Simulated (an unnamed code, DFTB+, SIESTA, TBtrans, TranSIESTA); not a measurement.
# Green-function transport: Al chain with one bond drawn out by 0.8 Å

Aim: how much does the transmission of Al chain with one bond drawn out by 0.8 Å hang on the level of theory, and what does each level cost? The current runs along the third cell vector; the first and last atoms are layers of the leads.

Program: SIESTA 5.4.2, TranSIESTA 5.4.2, TBtrans 5.4.2, the unnamed code and DFTB+ 25.1. Level of theory: PBE, numerical atomic orbitals (DZP), PseudoDojo norm-conserving files converted to PSML; other levels are named step by step, in the first sound run; inputs show where later runs differ. Results are calculated unless marked as measured.

### Step 1. Set-up

The cell holds 12 atoms: 12 Al. Its edges and angles: a = 9.000 Å, b = 9.000 Å, c = 29.600 Å, α = 90.0°, β = 90.0°, γ = 90.0°. Regions: left electrode layer, 4 atoms (4 Al); scattering region, 4 atoms (4 Al); right electrode layer, 4 atoms (4 Al). Vacuum lies along a and b. The structure's axis is c.

As a file:

```xyz
12
Lattice="9.0000 0.0000 0.0000 0.0000 9.0000 0.0000 0.0000 0.0000 29.6000" Properties=species:S:1:pos:R:3
Al    4.5000    4.5000    1.2000
Al    4.5000    4.5000    3.6000
Al    4.5000    4.5000    6.0000
Al    4.5000    4.5000    8.4000
Al    4.5000    4.5000   10.8000
Al    4.5000    4.5000   13.2000
Al    4.5000    4.5000   16.4000
Al    4.5000    4.5000   18.8000
Al    4.5000    4.5000   21.2000
Al    4.5000    4.5000   23.6000
Al    4.5000    4.5000   26.0000
Al    4.5000    4.5000   28.4000
```

### Step 2. Bulk run of the lead

First the electrode alone: a periodic run of one principal layer, saved for the self-energies. Its Fermi level is the reference for all that follows.

Input file ELEC.fdf:

```
SystemLabel ELEC
NumberOfAtoms 4
NumberOfSpecies 1
%block ChemicalSpeciesLabel
  1 13 Al
%endblock ChemicalSpeciesLabel
LatticeConstant 1.0 Ang
%block LatticeVectors
  9.000000 0.000000 0.000000
  0.000000 9.000000 0.000000
  0.000000 0.000000 9.600000
%endblock LatticeVectors
AtomicCoordinatesFormat Ang
%block AtomicCoordinatesAndAtomicSpecies
  4.500000 4.500000 1.200000 1
  4.500000 4.500000 3.600000 1
  4.500000 4.500000 6.000000 1
  4.500000 4.500000 8.400000 1
%endblock AtomicCoordinatesAndAtomicSpecies
XC.Functional GGA
XC.Authors PBE
PAO.BasisSize DZP
PAO.EnergyShift 0.01 Ry
PAO.SplitNorm 0.15
Mesh.Cutoff 250 Ry
ElectronicTemperature 300 K
Spin non-polarized
MaxSCFIterations 200
SCF.MustConverge true
SCF.DM.Tolerance 0.0001
SCF.H.Tolerance 0.001 eV
SCF.Mixer.Method Pulay
SCF.Mixer.Weight 0.1
SCF.Mixer.History 10
WriteMullikenPop 1
%block kgrid.MonkhorstPack
  1 0 0 0.0
  0 1 0 0.0
  0 0 32 0.0
%endblock kgrid.MonkhorstPack
Diag.ParallelOverK true
TS.HS.Save true
```

Command:

```
$ OMP_NUM_THREADS=1 siesta ELEC.fdf > dzp.lead.out
```

The program printed:

```text
[set-up: chosen lines alone; mixer, timer, moment and ruler lines and repeats of a warning are left out throughout]
                           *  WELCOME TO SIESTA  *
reinit: Reading from file ELEC.fdf
reinit: System Label: ELEC
%block PAO.Basis                 # Define Basis set
# WARNING: This information might be incomplete!
Al                    2                    # Species label, number of l-shells
 n=3   0   2                         # n, l, Nzeta
   6.130      4.449
   1.000      1.000
 n=3   1   2 P   1                   # n, l, Nzeta, Polarization, NzetaPol
   7.969      5.883
   1.000      1.000
%endblock PAO.Basis
siesta: System type = chain
initatomlists: Number of atoms, orbitals, and projectors:      4    52    72
redata: Spin configuration                          = none
redata: Mesh Cutoff                                 =   250.0000 Ry
redata: Max. number of SCF Iter                     =      200
Total number of electrons:    12.000000
siesta: k-grid: Number of k-points = 17
Attempting to read DM from file... Failed...
InitMesh: MESH = 90 x 90 x 96 = 777600
InitMesh: Mesh cutoff (required, used) =   250.000   276.377 Ry
[...]
iscf     Eharris(eV)        E_KS(eV)     FreeEng(eV)     dDmax    Ef(eV) dHmax(eV)
   scf:    1     -243.498079     -243.576316     -243.588096  1.621059 -3.955039  0.448351
   scf:    2     -243.589291     -243.582865     -243.594641  0.003468 -3.941407  0.379832
   scf:    3     -243.617365     -243.601902     -243.613660  0.018728 -3.873696  0.027451
   scf:    4     -243.603066     -243.602528     -243.614285  0.003352 -3.914927  0.012426
   scf:    5     -243.602540     -243.602535     -243.614291  0.000445 -3.909410  0.000601
   scf:    6     -243.602535     -243.602535     -243.614291  0.000073 -3.908978  0.000008
SCF Convergence by DM+H criterion
max |DM_out - DM_in|         :     0.0000731575
max |H_out - H_in|      (eV) :     0.0000075685
SCF cycle converged after 6 iterations
[...]
siesta: E_KS(eV) =             -243.6025
[...]
Max    0.000000    constrained
[...]
siesta: Final energy (eV):
siesta:  Band Struct. =     -83.016509
siesta:       Kinetic =      80.159654
siesta:       Hartree =     146.834328
siesta:         Edftu =       0.000000
siesta:       Eso     =       0.000000
siesta:    Ext. field =       0.000000
siesta:         Exch. =     -94.309388
siesta:         Corr. =     -12.660228
siesta:     Bulk bias =       0.000000
siesta:   Exch.-corr. =    -106.969617
siesta:  Ion-electron =    -353.886430
siesta:       Ion-ion =      -9.740470
siesta:       Ekinion =       0.000000
siesta: D3 dispersion =       0.000000
siesta:         Total =    -243.602535
siesta:         Fermi =      -3.908978
[...]
WARNING: BASIS_ENTHALPY and BASIS_HARRIS_ENTHALPY files are deprecated. They will be removed in future releases.
[...]
Mulliken Atomic Populations:
Atom #   charge [q] valence [e]  Species
     1     0.000000    3.000000  Al
     2     0.000000    3.000000  Al
     3    -0.000000    3.000000  Al
     4    -0.000000    3.000000  Al
--------------------
 Total     0.000000
[...]
InitMesh               1       0.090       0.090     0.45
[...]
Job completed
Job completed
```

Run time: 21 s. Hardware: 1 MPI rank of Intel Xeon Platinum 8259CL at 2.50GHz (Skylake/Cascade Lake), shared host; peak memory 0.3 GiB.

This step gave:

- free energy: -243.6143 eV
- Fermi energy: -3.909 eV
- orbitals: 52
- largest coupling past the next principal layer: 0 eV

SIESTA lists orbital radii in bohr. The longest on the lead's atoms, 7.97 bohr, is 4.22 Å, so two such orbitals overlap up to 8.43 Å; the nearest atoms of layers two apart are 12.00 Å apart. The projectors of the pseudopotentials let the Hamiltonian reach a little farther than the overlap.

The open system couples each principal layer to its neighbours alone. The stored Hamiltonian has no element past the next layer.

### Step 3. The junction at zero bias, case PBE, DZP

This step: PBE, numerical atomic orbitals (DZP), PseudoDojo norm-conserving files converted to PSML; open system by non-equilibrium Green functions (TranSIESTA 5.4.2).

Now the junction itself. A periodic cycle gives a start, then the density is found from Green functions with open boundaries, summed on a complex contour that starts below the deepest valence shell.

Input file DEV.fdf:

```
SystemLabel DEV
NumberOfAtoms 12
NumberOfSpecies 1
%block ChemicalSpeciesLabel
  1 13 Al
%endblock ChemicalSpeciesLabel
LatticeConstant 1.0 Ang
%block LatticeVectors
  9.000000 0.000000 0.000000
  0.000000 9.000000 0.000000
  0.000000 0.000000 29.600000
%endblock LatticeVectors
AtomicCoordinatesFormat Ang
%block AtomicCoordinatesAndAtomicSpecies
  4.500000 4.500000 1.200000 1
  4.500000 4.500000 3.600000 1
  4.500000 4.500000 6.000000 1
  4.500000 4.500000 8.400000 1
  4.500000 4.500000 10.800000 1
  4.500000 4.500000 13.200000 1
  4.500000 4.500000 16.400000 1
  4.500000 4.500000 18.800000 1
  4.500000 4.500000 21.200000 1
  4.500000 4.500000 23.600000 1
  4.500000 4.500000 26.000000 1
  4.500000 4.500000 28.400000 1
%endblock AtomicCoordinatesAndAtomicSpecies
XC.Functional GGA
XC.Authors PBE
PAO.BasisSize DZP
PAO.EnergyShift 0.01 Ry
PAO.SplitNorm 0.15
Mesh.Cutoff 250 Ry
ElectronicTemperature 300 K
Spin non-polarized
MaxSCFIterations 200
SCF.MustConverge true
SCF.DM.Tolerance 0.002
SCF.H.Tolerance 0.03 eV
TS.SCF.DM.Tolerance 0.0001
TS.SCF.H.Tolerance 2.205e-04 Ry
SCF.Mixer.Method Pulay
SCF.Mixer.Weight 0.1
SCF.Mixer.History 10
WriteMullikenPop 1
%block kgrid.MonkhorstPack
  1 0 0 0.0
  0 1 0 0.0
  0 0 6 0.0
%endblock kgrid.MonkhorstPack
%block TS.Elecs
  Left
  Right
%endblock TS.Elecs
%block TS.Elec.Left
  HS ELEC.TSHS
  chemical-potential Left
  semi-inf-direction -A3
  electrode-position 1
  bulk true
  Eta 0.0001 eV
  Out-of-core true
  tbt.Out-of-core false
%endblock TS.Elec.Left
%block TS.Elec.Right
  HS ELEC.TSHS
  chemical-potential Right
  semi-inf-direction +A3
  electrode-position end -1
  bulk true
  Eta 0.0001 eV
  Out-of-core true
  tbt.Out-of-core false
%endblock TS.Elec.Right
%block TS.ChemPots
  Left
  Right
%endblock TS.ChemPots
%block TS.ChemPot.Left
  mu V/2
  contour.eq
    begin
      C-Left
      T-Left
    end
%endblock TS.ChemPot.Left
%block TS.Contour.C-Left
  part circle
  from -30.0 eV + V/2 to -10 kT + V/2
  points 25
  method g-legendre
%endblock TS.Contour.C-Left
%block TS.Contour.T-Left
  part tail
  from prev to inf
  points 10
  method g-fermi
%endblock TS.Contour.T-Left
%block TS.ChemPot.Right
  mu -V/2
  contour.eq
    begin
      C-Right
      T-Right
    end
%endblock TS.ChemPot.Right
%block TS.Contour.C-Right
  part circle
  from -30.0 eV - V/2 to -10 kT - V/2
  points 25
  method g-legendre
%endblock TS.Contour.C-Right
%block TS.Contour.T-Right
  part tail
  from prev to inf
  points 10
  method g-fermi
%endblock TS.Contour.T-Right
TS.Elecs.Neglect.Principal true
TS.Contours.Eq.Pole 2.5 eV
%block TS.Contours.nEq
  neq
%endblock TS.Contours.nEq
%block TS.Contour.nEq.neq
  part line
  from -|V|/2 - 5 kT to |V|/2 + 5 kT
  delta 0.02 eV
  method mid-rule
%endblock TS.Contour.nEq.neq
Diag.ParallelOverK true
SaveElectrostaticPotential true
DM.UseSaveDM true
SolutionMethod transiesta
TS.Voltage 0 eV
TS.SCF.dQ.Converge false
TS.Contours.nEq.Eta 0.005 eV
```

Command:

```
$ OMP_NUM_THREADS=1 siesta DEV.fdf > dzp.scf0.out
```

The program printed:

```text
[set-up: chosen lines alone; mixer, timer, moment and ruler lines and repeats of a warning are left out throughout]
                           *  WELCOME TO SIESTA  *
reinit: Reading from file DEV.fdf
reinit: System Label: DEV
# WARNING: This information might be incomplete!
siesta: System type = chain
initatomlists: Number of atoms, orbitals, and projectors:     12   156   216
redata: Spin configuration                          = none
redata: Mesh Cutoff                                 =   250.0000 Ry
redata: Max. number of SCF Iter                     =      200
Total number of electrons:    36.000000
siesta: k-grid: Number of k-points = 4
ts: Voltage                                         =    0.0000 Volts
ts: Electronic temperature                          =  300.000000 K
ts: Solution method                                 =    BTD
ts:           >> Electrodes <<
ts: >> Left
ts:   Semi-infinite direction for electrode         = negative wrt. E3
ts:   Chemical shift                                =    0.000000 eV
ts:   Electronic temperature                        =  300.000000 K
ts:   Bulk H, S in electrode region                 =    T
ts: >> Right
ts:   Semi-infinite direction for electrode         = positive wrt. E3
ts:   Chemical shift                                =    0.000000 eV
ts:   Electronic temperature                        =  300.000000 K
ts:   Bulk H, S in electrode region                 =    T
ts:            >> Residual contour <<
ts:    Number of poles                              =   16
ts:          >> Equilibrium contour <<
 Left principal cell is perfect!
 Right principal cell is perfect!
Attempting to read DM, EDM from TSDE file... Failed...
Attempting to read DM from file... Failed...
transiesta: Initialization run using siesta
InitMesh: MESH = 90 x 90 x 288 = 2332800
InitMesh: Mesh cutoff (required, used) =   250.000   261.640 Ry
[...]
iscf     Eharris(eV)        E_KS(eV)     FreeEng(eV)     dDmax    Ef(eV) dHmax(eV)
   scf:    1     -715.067838     -724.909459     -724.919780  1.634437 -3.869734 11.088920
   scf:    2     -642.602249     -706.151383     -706.206275  0.271969 -4.196394 24.743136
   scf:    3     -731.369089     -729.631793     -729.660905  0.151358 -3.966057  1.122196
   scf:    4     -729.638680     -729.722933     -729.758140  0.018722 -3.961604  0.821855
   scf:    5     -729.759019     -729.772384     -729.805557  0.007810 -3.964926  0.535555
   scf:    6     -729.807088     -729.800317     -729.833457  0.006070 -3.956237  0.193001
   scf:    7     -729.777283     -729.801333     -729.832889  0.008535 -3.976865  0.419329
   scf:    8     -729.806704     -729.804108     -729.835817  0.000422 -3.976824  0.368969
   scf:    9     -729.557372     -729.743229     -729.776934  0.013780 -4.003954  1.322929
   scf:   10     -729.733322     -729.759077     -729.795395  0.016765 -4.017224  0.698681
   scf:   11     -729.811951     -729.810029     -729.842222  0.014203 -4.012144  0.350643
   scf:   12     -729.814826     -729.813900     -729.846592  0.003860 -4.015359  0.061076
   scf:   13     -729.814035     -729.813975     -729.846612  0.000148 -4.015307  0.048878
   scf:   14     -729.813753     -729.813944     -729.846702  0.000735 -4.016444  0.022284
SCF Convergence by DM+H criterion
max |DM_out - DM_in|         :     0.0007350113
max |H_out - H_in|      (eV) :     0.0222840826
SCF cycle converged after 14 iterations
[...]
*  WELCOME TO TRANSIESTA  *
[...]
transiesta: Charge distribution, target =     36.00000
Total charge                  [Q]  :     36.00000
Device                        [D]  :     10.67923
Left                          [E1] :    10.71010
Left                 / device [C1] :     1.30366
Right                         [E2] :    10.71011
Right                / device [C2] :     1.30366
Other                         [O]  :      1.29323
Excess charge                [dQ]  : -2.84217E-14
ts-q:         D        E1        C1        E2        C2         dQ
ts-q:    10.336    10.710     1.277    10.710     1.277 -0.397E+00
[...]
iscf     Eharris(eV)        E_KS(eV)     FreeEng(eV)     dDmax    Ef(eV) dHmax(eV)
ts-scf:    1     -969.146797     -972.546309     -972.546309  0.061254 -4.016444  1.837490
ts-q:    11.936    10.710     1.397    10.710     1.397  0.144E+01
ts-scf:    2     -977.420285     -979.760637     -979.760637  0.140415 -4.016444  7.940579
ts-q:    10.619    10.710     1.337    10.710     1.337  0.768E-02
ts-scf:    3     -968.175356     -975.404000     -975.404000  0.097311 -4.016444  0.185116
ts-q:    10.636    10.710     1.331    10.710     1.331  0.111E-01
ts-scf:    4     -975.193927     -975.300693     -975.300693  0.005854 -4.016444  0.108636
ts-q:    10.604    10.710     1.327    10.710     1.326 -0.292E-01
ts-scf:    5     -974.880946     -975.095835     -975.095835  0.003174 -4.016444  0.128945
ts-q:    10.610    10.710     1.327    10.710     1.327 -0.224E-01
ts-scf:    6     -975.179552     -975.137114     -975.137114  0.000949 -4.016444  0.087855
ts-q:    10.725    10.710     1.339    10.710     1.339  0.117E+00
ts-scf:    7     -976.732174     -975.952405     -975.952405  0.015186 -4.016444  0.602814
ts-q:    10.649    10.710     1.331    10.710     1.331  0.238E-01
ts-scf:    8     -974.866986     -975.418908     -975.418908  0.009474 -4.016444  0.146097
ts-q:    10.623    10.710     1.326    10.710     1.326 -0.113E-01
ts-scf:    9     -974.948548     -975.187192     -975.187192  0.004603 -4.016444  0.029202
ts-q:    10.625    10.710     1.327    10.710     1.327 -0.621E-02
ts-scf:   10     -975.294357     -975.240443     -975.240443  0.001593 -4.016444  0.002349
ts-q:    10.626    10.710     1.327    10.710     1.327 -0.617E-02
ts-scf:   11     -975.237388     -975.238913     -975.238913  0.000080 -4.016444  0.000972
SCF Convergence by DM+H criterion
max |DM_out - DM_in|         :     0.0000796112
max |H_out - H_in|      (eV) :     0.0009715865
     Q(TS) - Q(dev)          :    -0.0061747518
SCF cycle converged after 11 iterations
[...]
siesta: E_KS(eV) =             -729.6456
[...]
Max    1.983173    constrained
[...]
Max    1.983173    constrained
[...]
transiesta: Charge distribution, target =     36.00000
Total charge                  [Q]  :     35.99383
Device                        [D]  :     10.62561
Left                          [E1] :    10.71010
Left                 / device [C1] :     1.32739
Right                         [E2] :    10.71011
Right                / device [C2] :     1.32739
Other                         [O]  :      1.29323
Excess charge                [dQ]  : -6.17475E-03
[...]
siesta: Final energy (eV):
siesta:  Band Struct. =    -252.852888
siesta:       Kinetic =     237.459136
siesta:       Hartree =     425.454496
siesta:         Edftu =       0.000000
siesta:       Eso     =       0.000000
siesta:    Ext. field =       0.000000
siesta:         Exch. =    -280.908601
siesta:         Corr. =     -37.682273
siesta:     Bulk bias =       0.000000
siesta:   Exch.-corr. =    -318.590874
siesta:  Ion-electron =   -1035.258544
siesta:       Ion-ion =     -38.709843
siesta:       Ekinion =       0.000000
siesta: D3 dispersion =       0.000000
siesta:         Total =    -729.645630
ts:         E-dN  =       0.000000
ts:     Band Stru =     -95.465423
ts:       Kinetic =      82.758863
ts:      Ion-elec =   -1126.151554
ts:         Total =    -975.238913
siesta:         Fermi =      -4.016444
siesta: Atomic forces (eV/Ang):
siesta:      1    0.000000   -0.000000   -0.042763
siesta:      2   -0.000000   -0.000000   -0.063313
siesta:      3   -0.000000    0.000000    0.095325
siesta:      4   -0.000000    0.000000    0.113577
siesta:      5    0.000000    0.000000   -0.250229
siesta:      6    0.000000    0.000000    1.983173
siesta:      7   -0.000000    0.000000   -1.983146
siesta:      8   -0.000000   -0.000000    0.250233
siesta:      9    0.000000    0.000000   -0.113596
siesta:     10    0.000000    0.000000   -0.095345
siesta:     11    0.000000   -0.000000    0.063311
siesta:     12   -0.000000   -0.000000    0.042771
siesta: ----------------------------------------
siesta:    Tot   -0.000000    0.000000    0.000000
[...]
WARNING: BASIS_ENTHALPY and BASIS_HARRIS_ENTHALPY files are deprecated. They will be removed in future releases.
[...]
Mulliken Atomic Populations:
Atom #   charge [q] valence [e]  Species
     1    -0.004615    3.004615  Al
     2     0.004300    2.995700  Al
     3     0.006987    2.993013  Al
     4    -0.027084    3.027084  Al
     5     0.008001    2.991999  Al
     6     0.015497    2.984503  Al
     7     0.015498    2.984502  Al
     8     0.008007    2.991993  Al
     9    -0.027084    3.027084  Al
    10     0.006984    2.993016  Al
    11     0.004298    2.995702  Al
    12    -0.004615    3.004615  Al
--------------------
 Total     0.006175
[...]
dhscf: Vacuum level (max, mean) =   -0.084821   -0.149400 eV
[...]
InitMesh               1       0.116       0.116     0.08
[...]
Job completed
Job completed
```

The job ended after 2.4 min (1 MPI rank; peak memory 0.58 GiB).

Numbers from this step:

| Item | Value |
| --- | --- |
| orbitals | 156 |
| excess charge of the open region | -0.00617 e |

The open region is not held to a fixed charge; it ends 0.0062 electron under neutrality, which is small. The largest force on an atom between the electrode layers and over 3 Å from them is 2.0 eV/Å, so this geometry lies well off its minimum at this level.

[end of part 1 of 6]

[Logs are printed without paths, hosts, clocks, repeated set-up lines and the standing remarks that a program may print on its own settings, such as how far it seeks lower states.]

[Hosts, paths, dates, database ids (printed as entryN), source tags and the programs' standing remarks are cut or masked in the printed files.]

[The hand estimate by Mott's formula is printed only where it lies within 25 % of the full integral.]
